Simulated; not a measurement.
## SnTeSe monolayer, Janus: phonon inputs changed

Aim: a phonon run on SnTeSe monolayer, Janus at the usual settings, then tests of other inputs against it.

Calculated with an electronic-structure code; DFT PBE, scalar-relativistic, plane waves, PAW.

## Step 1: Starting point

The cell holds 3 atoms: 1 Sn, 1 Se and 1 Te. Its edges and angles: a = 3.992 Å, b = 3.992 Å, c = 30.000 Å, α = 90.0°, β = 90.0°, γ = 120.0°. Vacuum lies along c.

## Step 2: Modes at Γ

The cell comes from relaxations at this level that are not shown. The zone centre comes first: it holds the modes that light can see, as far as symmetry allows. No field response is asked, since the mesh shows no gap.

input.yaml reads:

```yaml
crystal:
  lattice:
    - [3.9915335516, 0.0, 0.0]
    - [-1.9957667758, 3.4567694557, 0.0]
    - [0.0, 0.0, 30.0]
  atoms:
    - { symbol: Sn, position: [0.0, 0.0, 0.3353097512] }
    - { symbol: Se, position: [0.3333333333, 0.6666666667, 0.3873582613] }
    - { symbol: Te, position: [0.6666666667, 0.3333333333, 0.2739986541] }
  periodic: [true, true, false]
kpoints:
  mp_grid: { grid: [12, 12, 1] }
hamiltonian:
  xc: pbe
scf:
  occupations: { method: methfessel_paxton, width: 0.15 }
output:
  eigenvalues: true
phonons:
  method: dfpt
```

The run is started by

```
dft run input.yaml --threads 8 --pin off --max-ram 14336MiB --backend cpu --events-out ev --progress --plain --runs-dir out
```

Numbers of over 12 decimals in the logs are rounded to 6 here.

What it wrote:

```text
Engine: dft, aarch64-unknown-linux-gnu
Pseudopotentials: kind: paw
Pseudopotential: Sn, paw, valence charge 14, recommended cutoff 420 eV (normal), Sn.paw
Pseudopotential: Se, paw, valence charge 16, recommended cutoff 420 eV (normal), Se.paw
Pseudopotential: Te, paw, valence charge 16, recommended cutoff 420 eV (normal), Te.paw
Functional definition: PBE
  parameter kappa = 0.804
  parameter beta = 0.066725
  exchange = pbe_x(kappa = kappa, mu = beta*pi^2/3)
  correlation = pbe_c(beta = beta)
Crystal: 3 atoms, lattice volume = 413.934 Å³
Basis set: ecut = 420 eV, 8177 PW (Γ), exchange–correlation on 54×54×432 points (8 copies of the dense FFT grid, shifted against one another)
Bands: 28, of which v1, the nominal top of the filled ones, is band 23 counted from 1 (22 counted from 0)
Symmetry: 6 space group operations
k-points: 43 of 144 (irreducible under 2 space group operations, time reversal used)
Non-local potential: Sn, projectors of the file, l = 0: 2, l = 1: 2, l = 2: 2, l = 3: 2
Non-local potential: Se, projectors of the file, l = 0: 2, l = 1: 2, l = 2: 3, l = 3: 1
Non-local potential: Te, projectors of the file, l = 0: 2, l = 1: 2, l = 2: 2, l = 3: 2
PAW form: soft (Blöchl's): semilocal exchange-correlation on the pseudo side does not see the compensation charge
PAW one-centre angular grid: Sn, 590 points (default); XC on 64 Gauss nodes
PAW one-centre angular grid: Se, 590 points (default); XC on 64 Gauss nodes
PAW one-centre angular grid: Te, 590 points (default); XC on 64 Gauss nodes
Initial density: superposition of atomic densities (neutral atoms: chi_scale 0, normalization atom), corrected by the library's trained network
Initial wavefunctions: pseudopotential atomic-orbital guess
Functional: x = pbe(κ = 0.804, μ = 0.219515), c = pbe(β = 0.066725)
SCF iter   1: F=—  HF=-18473.784970 eV  |F-HF|=—  |Δ(HF+E_count)|=         —  Δρ=1.90e-3  dr2=1.69e-1  ethr=1.77e-3  ⟨swp⟩=14.7  Hψ=8321  notcnv=0
preconditioner: auto → LDOS  [metal: Δε(μ)=0.030 eV  Ē_g=8.811 eV  σ=0.150 eV  W_gap=0.17  n_scr=48 (ndim 8)  ℏωp=7.3 eV  f_vac=0.757  D(μ)=1.21/eV (n_scr^D=6)  β→1.0]
SCF iter   2: F=—  HF=-18473.778493 eV  |F-HF|=—  |Δ(HF+E_count)|=   6.48e-3  S|Δr|=    0.00e0  Δρ=1.09e-3  dr2=4.02e-2  ethr=3.68e-4  ⟨swp⟩=2.1  Hψ=1846  notcnv=0  defer=25
SCF iter   3: F=—  HF=-18473.773408 eV  |F-HF|=—  |Δ(HF+E_count)|=   5.09e-3  S|Δr|=    0.00e0  Δρ=3.18e-4  dr2=1.12e-3  ethr=8.75e-5  ⟨swp⟩=2.8  Hψ=1863  notcnv=0  defer=25
SCF iter   4: F=—  HF=-18473.773303 eV  |F-HF|=—  |Δ(HF+E_count)|=   1.04e-4  S|Δr|=    0.00e0  Δρ=5.70e-5  dr2=2.51e-5  ethr=2.44e-6  ⟨swp⟩=2.8  Hψ=1901  notcnv=0  defer=25
SCF iter   5: F=—  HF=-18473.773309 eV  |F-HF|=—  |Δ(HF+E_count)|=   6.28e-6  S|Δr|=    0.00e0  Δρ=1.64e-5  dr2=1.22e-6  ethr=5.46e-8  ⟨swp⟩=3.3  Hψ=2369  notcnv=0  defer=25
SCF iter   6: F=—  HF=-18473.773354 eV  |F-HF|=—  |Δ(HF+E_count)|=   4.45e-5  S|Δr|=    0.00e0  Δρ=5.10e-6  dr2=1.16e-7  ethr=2.66e-9  ⟨swp⟩=3.0  Hψ=2256  notcnv=0  defer=23
SCF iter   7: F=—  HF=-18473.773354 eV  |F-HF|=—  |Δ(HF+E_count)|=   1.72e-7  S|Δr|=    0.00e0  Δρ=1.59e-6  dr2=1.23e-8  ethr=2.51e-10  ⟨swp⟩=3.4  Hψ=2492  notcnv=0  defer=23
SCF iter   8: F=—  HF=-18473.773354 eV  |F-HF|=—  |Δ(HF+E_count)|=   5.75e-9  S|Δr|=    0.00e0  Δρ=3.22e-7  dr2=7.92e-10  ethr=2.68e-11  ⟨swp⟩=3.2  Hψ=2340  notcnv=0  defer=23
SCF iter   9: F=—  HF=-18473.773354 eV  |F-HF|=—  |Δ(HF+E_count)|=   3.94e-9  S|Δr|=    0.00e0  Δρ=1.31e-7  dr2=1.82e-10  ethr=1.72e-12  ⟨swp⟩=3.0  Hψ=2157  notcnv=0  defer=23
SCF iter  10: F=-18473.773354 eV  HF=-18473.773354 eV  |F-HF|=1.38e-10  |Δ(HF+E_count)|=  6.29e-10  S|Δr|=    0.00e0  Δρ=3.25e-8  dr2=4.96e-12  ethr=1.00e-12  ⟨swp⟩=16.2  Hψ=8735  notcnv=0
SCF 1 converged in 10 iterations: F = -18473.773354 eV  dr2 = 4.96e-12
  greatest PAW one-centre occupation: 1.000 electrons in one spin orbital (limit 2), on the Se atom at site 1 (counted from 0), in its partial waves of l = 2
DFPT response loops at Γ: preconditioner auto → none (partly filled bands, converged f_vac=0.758); β = 0.50; Broyden in place of MSR1
SCF converged after 10 iterations
Stability not checked: this state was not tested for a lower state beside it, because cold or Methfessel-Paxton smearing, or corrected tetrahedra, fill the levels in a way that the test cannot read (fill_not_monotonic; see scf.lower_state_search)
Free energy (F): -18473.773354 eV
Harris-Foulkes:  -18473.773354 eV  (|F-HF|=1.38e-10)
Internal energy: -18473.772406 eV  (E = F + TS)
E sigma→0 (E₀):  -18473.773117 eV
Entropy (-TS):   -0.000948 eV (-0.316 meV/atom)
Fermi energy:    -5.225921 eV
--- Per-component energies (eV) ---
  E_band       = -1374.601331
  E_kinetic    = 484.438610
  E_local      = -84765.800149  (includes V_loc(G=0)·N_el)
  E_nonlocal   = -937.055011
  E_hartree    = 42330.952144
  E_xc         = -608.861437
  E_vxc        = -295.699774  (∫ρ·V_xc dr)
  E_paw        = -10713.809367  (= ΣΔE_a)
  E_vpaw       = -522.388665  (= ΣTr[D̂ρ^β])
  E_aug_tail   = -0.000781  (compensation charges beyond the density's cutoff)
  E_ewald      = 35736.363586
  E_smearing   = -0.000948  (= −TS)
  E_closure    = 0.000000  (closes the sum)
  Σ components = -18473.773354   (vs F -18473.773354, Δ=0.00e0)
--- Band table (eV; the first three rows and the last of 43) ---
  k-point 0: bands = [... 19 lower, -6.4021, -6.4021, -5.1550, -5.1550, -4.5743, -2.5142, -1.6548, -1.6548, ... 1 higher]
  k-point 1: bands = [... 19 lower, -6.8345, -6.5349, -5.6942, -5.1977, -4.1802, -2.2046, -1.6753 (-1.6753°), -1.5049, ... 1 higher]
  k-point 2: bands = [... 19 lower, -6.8495, -6.8482, -6.5036, -5.3231, -3.9210, -2.2368, -1.1597 (-1.1597°), -1.0150, ... 1 higher]
  k-point 42: bands = [... 19 lower, -8.8070, -8.0080, -6.8871, -6.1711, -4.2795, -1.5603, -0.7213, -0.2321, ... 1 higher]
  ° read free of the cell's end (the report's vacuum.weakly_bound_levels)
--- Phonons (Γ-DFPT): 6 representative perturbations + reference, on 43 of 144 k-points (Σ response iterations 23) ---
  k mesh reduced under 2 symmetry operations, with k and −k counted as one. Each operation leaves every solved perturbation unchanged. A smaller set is not used because it would not reduce the number of displacements times k-points to solve
  ASR residual: 7.058e-5 → 0.000e0 eV/Å²; symmetrization residual: 3.668e-5 eV/Å²
  ASR residual per site (eV/Å²): 7.06e-5 3.92e-5 6.82e-5
  Γ frequencies (cm⁻¹): 0.00 0.00 0.00 76.91 76.91 114.83 114.83 129.60 207.01
  non-analytic LO–TO correction: not included (Born effective charges unavailable; polar crystals: no LO–TO splitting at Γ)
```

Wall time 50 s (8 threads of Arm Neoverse V2, shared host); peak memory 2.4 GiB.

This step gave:

```yaml
gap_on_the_k_mesh: 0 eV
sum_rule_residual_before_enforcement: 7.06e-5 eV/Å²
point_group: 3m
area_per_atom: 4.599 Å²
highest_optical_mode_at_the_zone_centre_no_lo_to_term: 207.0 cm⁻¹
lowest_optical_zone_centre_mode: 76.91 cm⁻¹
```

Patterns of degenerate modes are one choice out of their space. Modes at Γ, with each element's share of the kinetic energy:

| mode | frequency (cm⁻¹) | symmetry | Sn % | Se % | Te % |
| --- | --- | --- | --- | --- | --- |
| 1 | 0.0 | acoustic | 36 | 24 | 39 |
| 2 | 0.0 | acoustic | 36 | 24 | 39 |
| 3 | 0.0 | acoustic | 36 | 24 | 39 |
| 4 | 76.9 | E | 12 | 30 | 58 |
| 5 | 76.9 | E | 12 | 30 | 58 |
| 6 | 114.8 | E | 52 | 46 | 3 |
| 7 | 114.8 | E | 52 | 46 | 3 |
| 8 | 129.6 | A1 | 14 | 27 | 59 |
| 9 | 207.0 | A1 | 50 | 49 | 2 |

Displacements in mode 4 (76.9 cm⁻¹), the largest set to 1:
```
Sn1  0.00 -0.47  0.00
Se2  0.00 -0.91  0.00
Te3  0.00  1.00  0.00
```

Displacements in mode 8 (129.6 cm⁻¹), the largest set to 1:
```
Sn1  0.00  0.00 -0.50
Se2  0.00  0.00 -0.86
Te3  0.00  0.00  1.00
```

Before it was imposed, the acoustic sum rule was missed by 7.1e-5 eV/Å². Small misses are needed for a sound result but don't prove that mesh and cutoff are converged. The lowest optical mode is real, 76.9 cm⁻¹.

## Step 3: The dispersion

Stability and thermal properties need the whole zone. Linear response on a 3×3×1 q mesh gives force constants as far as a supercell of that size would.

input.yaml: that of step 2 with these lines changed.

```diff
@@ -20 +20,10 @@
   method: dfpt
+  qmesh: [3, 3, 1]
+  temperatures: { t_max: 1000, t_step: 50 }
+  qpath:
+    path:
+      - [0.0, 0.0, 0.0]
+      - [0.5, 0.0, 0.0]
+      - [0.33333333, 0.33333333, 0.0]
+      - [0.0, 0.0, 0.0]
+    npoints: 10
```

What it wrote:

```text
[...]
Crystal: 3 atoms, lattice volume = 413.934 Å³
Basis set: ecut = 420 eV, 8177 PW (Γ), exchange–correlation on 54×54×432 points (8 copies of the dense FFT grid, shifted against one another)
Bands: 28, of which v1, the nominal top of the filled ones, is band 23 counted from 1 (22 counted from 0)
Symmetry: 6 space group operations
k-points: 19 of 144 (time reversal used)
[...]
SCF iter   1: F=—  HF=-18473.785013 eV  |F-HF|=—  |Δ(HF+E_count)|=         —  Δρ=1.88e-3  dr2=1.67e-1  ethr=1.77e-3  ⟨swp⟩=14.9  Hψ=3677  notcnv=0
[...]
SCF iter  11: F=-18473.773354 eV  HF=-18473.773354 eV  |F-HF|=1.09e-11  |Δ(HF+E_count)|=  2.51e-10  S|Δr|=    0.00e0  Δρ=1.74e-8  dr2=1.30e-12  ethr=1.00e-12  ⟨swp⟩=17.0  Hψ=3391  notcnv=0
SCF 1 converged in 11 iterations: F = -18473.773354 eV  dr2 = 1.30e-12
[...]
phonons: the bands overlap, so this run is a metal and interpolates without the dipole-dipole term. If the crystal is really an insulator or semiconductor, its LO-TO splitting is missing
NSCF: frozen V_eff on 19 k-points
WARN: eigensolver did not converge in 10 slots of this pass, the one above among them; of largest residual over every band (k=16): 1 band(s) unlocked (lowest unlocked band 27, counted from 0; max residual 4.63e-3 eV among the unlocked bands, 4.63e-3 eV over every band); of lowest unlocked band (k=0): band 27
[...]
DFPT response loops at q = (0, 0, 0) (fractional): preconditioner auto → none (partly filled bands, converged f_vac=0.758); β = 0.50; Broyden in place of MSR1
[...]
SCF converged after 11 iterations
[...]
Free energy (F): -18473.773354 eV
[...]
Internal energy: -18473.772406 eV  (E = F + TS)
E sigma→0 (E₀):  -18473.773117 eV
Entropy (-TS):   -0.000948 eV (-0.316 meV/atom)
Fermi energy:    -5.225921 eV
[...]
--- Band table (eV; the first three rows and the last of 19) ---
  k-point 0: bands = [... 19 lower, -6.4022, -6.4022, -5.1550, -5.1550, -4.5743, -2.5142, -1.6548, -1.6548, ... 1 higher]
  k-point 1: bands = [... 19 lower, -6.8345, -6.5349, -5.6942, -5.1977, -4.1802, -2.2046, -1.6753 (-1.6753°), -1.5049, ... 1 higher]
  k-point 2: bands = [... 19 lower, -6.8495, -6.8482, -6.5036, -5.3231, -3.9210, -2.2368, -1.1597 (-1.1597°), -1.0150, ... 1 higher]
  k-point 18: bands = [... 19 lower, -9.0050, -8.8065, -6.6566, -6.3911, -4.4626, -1.3185, -0.7773, -0.0737, ... 1 higher]
  ° read free of the cell's end (the report's vacuum.weakly_bound_levels)
--- Phonons (Γ-DFPT): 6 representative perturbations + reference (Σ response iterations 21) ---
  ASR residual: 8.757e-5 → 0.000e0 eV/Å²; symmetrization residual: 2.791e-5 eV/Å²
  ASR residual per site (eV/Å²): 8.76e-5 2.40e-5 1.60e-5
  Γ frequencies (cm⁻¹): 0.00 0.00 0.00 76.91 76.91 114.83 114.83 129.60 207.01
--- Phonons (arbitrary-q DFPT): 3 irreducible q on the 3×3×1 mesh ---
  q = [0.0000, 0.0000, 0.0000] (star 1, of the zone-centre solve; hermiticity 5.42e-6, symmetrization 1.35e-11): 0.00 0.00 0.00 76.91 76.91 114.83 114.83 129.60 207.01
  q = [0.0000, 0.3333, 0.0000] (star 6, 9 solved perturbations on 78 of 144 k-point pairs; hermiticity 5.42e-6, symmetrization 7.85e-10): 32.39 42.68 78.72 83.85 116.87 119.65 125.23 141.72 180.17
  q = [0.3333, 0.3333, 0.0000] (star 2, 6 solved perturbations in 327 linear systems a pass and spin channel, the states on 78 of 144 k-point pairs; hermiticity 8.57e-6, symmetrization 2.03e-6): 41.25 80.36 90.49 107.95 111.16 116.13 124.49 148.67 165.83
  sum rule: each row above includes the acoustic sum rule's correction from the zone centre's row sums; it moved no ω² by more than (0.45 cm⁻¹)²
  mesh force constants: q→R imaginary residual 0.00e0; ASR residual 8.757e-5 → 0.000e0 eV/Å²; symmetrization residual 1.776e-15 eV/Å²
  interpolated dispersion: 31 rows × 9 modes
  density of states and harmonic sums: on the 18×18×1 q-mesh, interpolated from the force constants of a 3×3×1 supercell (no non-analytic term)
  largest difference from the sums on the solved wave vectors: F 3.38e-2 eV, S 4.26e-5 and C_V 8.78e-6 eV/K
  zero-point energy: 0.056787 eV/cell   skipped modes (ω ≤ 0): 12, of them read as no rigid motion or as one in doubt: 9 (2.222e-1 modes/cell left out, lowest -21.05 cm⁻¹)   left out of the sums: 2.57e-2 of the cell's modes: C_V's classical limit lies that fraction below 3 k_B per atom; for a crystal, a wire or a layer, F and S can be off by more, and a phonons.interpolated_qmesh denser along its periods is the remedy for the sampling
```

The job ended after 3.2 min (8 threads; peak memory 2.9 GiB).

This step gave:

```yaml
sum_rule_residual_before_enforcement: 8.76e-5 eV/Å²
lowest_frequency_on_the_path: -21.03 cm⁻¹
highest_frequency_on_the_path_or_at_a_solved_wavevector: 207.0 cm⁻¹
lowest_mode_on_the_q_mesh_acoustic_modes_at_gamma_apart: 32.39 cm⁻¹
```

Frequencies (cm⁻¹) solved at each irreducible wavevector; negative means imaginary. Frequencies by wavevector, by row:

| q in reciprocal lattice units | star | mode 1 | mode 2 | mode 3 | mode 4 | mode 5 | mode 6 | mode 7 | mode 8 | mode 9 |
| --- | --- | --- | --- | --- | --- | --- | --- | --- | --- | --- |
| 0 0 0 | 1 | 0 | 0 | 0 | 76.9 | 76.9 | 114.8 | 114.8 | 129.6 | 207 |
| 0 0.3333 0 | 6 | 32.4 | 42.7 | 78.7 | 83.8 | 116.9 | 119.7 | 125.2 | 141.7 | 180.2 |
| 0.3333 0.3333 0 | 2 | 41.2 | 80.4 | 90.5 | 108 | 111.2 | 116.1 | 124.5 | 148.7 | 165.8 |

Symmetry leaves 3 wavevectors to solve. The lowest mode among them, the acoustic zeros apart, lies at q = (0, 0.333, 0) and is real, 32.4 cm⁻¹. Between them the interpolated path dips to 21i cm⁻¹.

## Step 4: Test: Anderson mixing at beta 1.5

The change under test: Anderson mixing at beta 1.5. Strong mixing can keep the SCF from settling. Against the base run the input also has no q mesh and a cap on SCF iterations.

input.yaml, the sections that differ from step 3:

```yaml
scf:
  occupations: { method: methfessel_paxton, width: 0.15 }
  max_iter: 90
  mixing: { algorithm: anderson, beta: 1.5, ndim: 1, preconditioner: none }
phonons:
  method: dfpt
# crystal, kpoints, hamiltonian, output: as in step 3
```

What it wrote:

```text
Error: invalid value for `scf.mixing.beta`: must be finite and in (0, 1]; got 1.5
```

Elapsed: 0.01 s, on 8 threads; peak memory 0.08 GiB.

The input was rejected at the start.

The program's message: “Error: invalid value for `scf.mixing.beta`: must be finite and in (0, 1]; got 1.5”

The fault put into the input: mixing far too strong.

## Step 5: Test: a typed displacement of 0.0005 Å

The change under test: a typed displacement of 0.0005 Å. A short step drowns in force noise and a long one picks up anharmonic terms. Against the base run the input also has finite displacements, to which this key belongs, in place of linear response, in a 2×2×1 supercell.

input.yaml, the sections that differ from step 4:

```yaml
scf:
  occupations: { method: methfessel_paxton, width: 0.15 }
phonons:
  method: fd
  supercell: [2, 2, 1]
  temperatures: { t_max: 1000, t_step: 50 }
  qpath:
    path:
      - [0.0, 0.0, 0.0]
      - [0.5, 0.0, 0.0]
      - [0.33333333, 0.33333333, 0.0]
      - [0.0, 0.0, 0.0]
    npoints: 10
  amplitude: 0.0005
# crystal, kpoints, hamiltonian, output: as in step 4
```

What it wrote:

```text
Engine: dft, aarch64-unknown-linux-gnu
Pseudopotentials: kind: paw
Pseudopotential: Sn, paw, valence charge 14, recommended cutoff 420 eV (normal), Sn.paw
Pseudopotential: Se, paw, valence charge 16, recommended cutoff 420 eV (normal), Se.paw
Pseudopotential: Te, paw, valence charge 16, recommended cutoff 420 eV (normal), Te.paw
Functional definition: PBE
  parameter kappa = 0.804
  parameter beta = 0.066725
  exchange = pbe_x(kappa = kappa, mu = beta*pi^2/3)
  correlation = pbe_c(beta = beta)
Crystal: 12 atoms, lattice volume = 1655.737 Å³
Basis set: ecut = 420 eV, 32399 PW (Γ), exchange–correlation on 108×108×432 points (8 copies of the dense FFT grid, shifted against one another)
Bands: 112, of which v1, the nominal top of the filled ones, is band 92 counted from 1 (91 counted from 0)
Symmetry: 24 space group operations
k-points: 7 of 36 (time reversal used)
Non-local potential: Sn, projectors of the file, l = 0: 2, l = 1: 2, l = 2: 2, l = 3: 2
Non-local potential: Se, projectors of the file, l = 0: 2, l = 1: 2, l = 2: 3, l = 3: 1
Non-local potential: Te, projectors of the file, l = 0: 2, l = 1: 2, l = 2: 2, l = 3: 2
PAW form: soft (Blöchl's): semilocal exchange-correlation on the pseudo side does not see the compensation charge
PAW one-centre angular grid: Sn, 590 points (default); XC on 64 Gauss nodes
PAW one-centre angular grid: Se, 590 points (default); XC on 64 Gauss nodes
PAW one-centre angular grid: Te, 590 points (default); XC on 64 Gauss nodes
Initial density: handed on by an earlier stage of this run
Initial wavefunctions: those handed on with the density
Functional: x = pbe(κ = 0.804, μ = 0.219515), c = pbe(β = 0.066725)
SCF iter   1: F=—  HF=-73895.093416 eV  |F-HF|=—  |Δ(HF+E_count)|=         —  Δρ=5.28e-9  dr2=6.10e-13  ethr=1.00e-12  ⟨swp⟩=3.0  Hψ=1927  notcnv=0
preconditioner: auto → LDOS  [metal: Δε(μ)=0.031 eV  Ē_g=8.788 eV  σ=0.150 eV  W_gap=0.17  n_scr=204 (ndim 8)  ℏωp=7.3 eV  f_vac=0.758  D(μ)=4.93/eV (n_scr^D=6)  β→1.0]
SCF iter   2: F=-73895.093416 eV  HF=-73895.093416 eV  |F-HF|=4.37e-11  |Δ(HF+E_count)|=  1.46e-11  S|Δr|=    0.00e0  Δρ=4.96e-9  dr2=6.44e-13  ethr=1.00e-12  ⟨swp⟩=7.4  Hψ=3545  notcnv=0
SCF 1 converged in 2 iterations: F = -73895.093416 eV  dr2 = 6.44e-13
[...]
phonons: the bands overlap, so this run is a metal and interpolates without the dipole-dipole term. If the crystal is really an insulator or semiconductor, its LO-TO splitting is missing
Symmetry: 2 space group operations
k-points: 13 of 36 (time reversal used)
[...]
SCF 2 converged in 8 iterations: F = -73895.093415 eV  dr2 = 1.28e-13
[...]
SCF 3 converged in 6 iterations: F = -73895.093415 eV  dr2 = 5.36e-14
[...]
SCF 4 converged in 8 iterations: F = -73895.093415 eV  dr2 = 4.66e-14
[...]
```

Elapsed: 1.7 min, on 8 threads; peak memory 7 GiB.

The run was cut off at the time limit after its SCF cycle had converged; no result of it is taken.

The program's message: “Warning: RAYON”

(Continued in part 2 of 2.)

[Logs are printed without paths, hosts, clocks, repeated set-up lines and the standing remarks that a program may print on its own settings, such as how far it seeks lower states.]

[Hosts, paths, dates, database ids (printed as entryN), source tags and the programs' standing remarks are cut or masked in the printed files.]
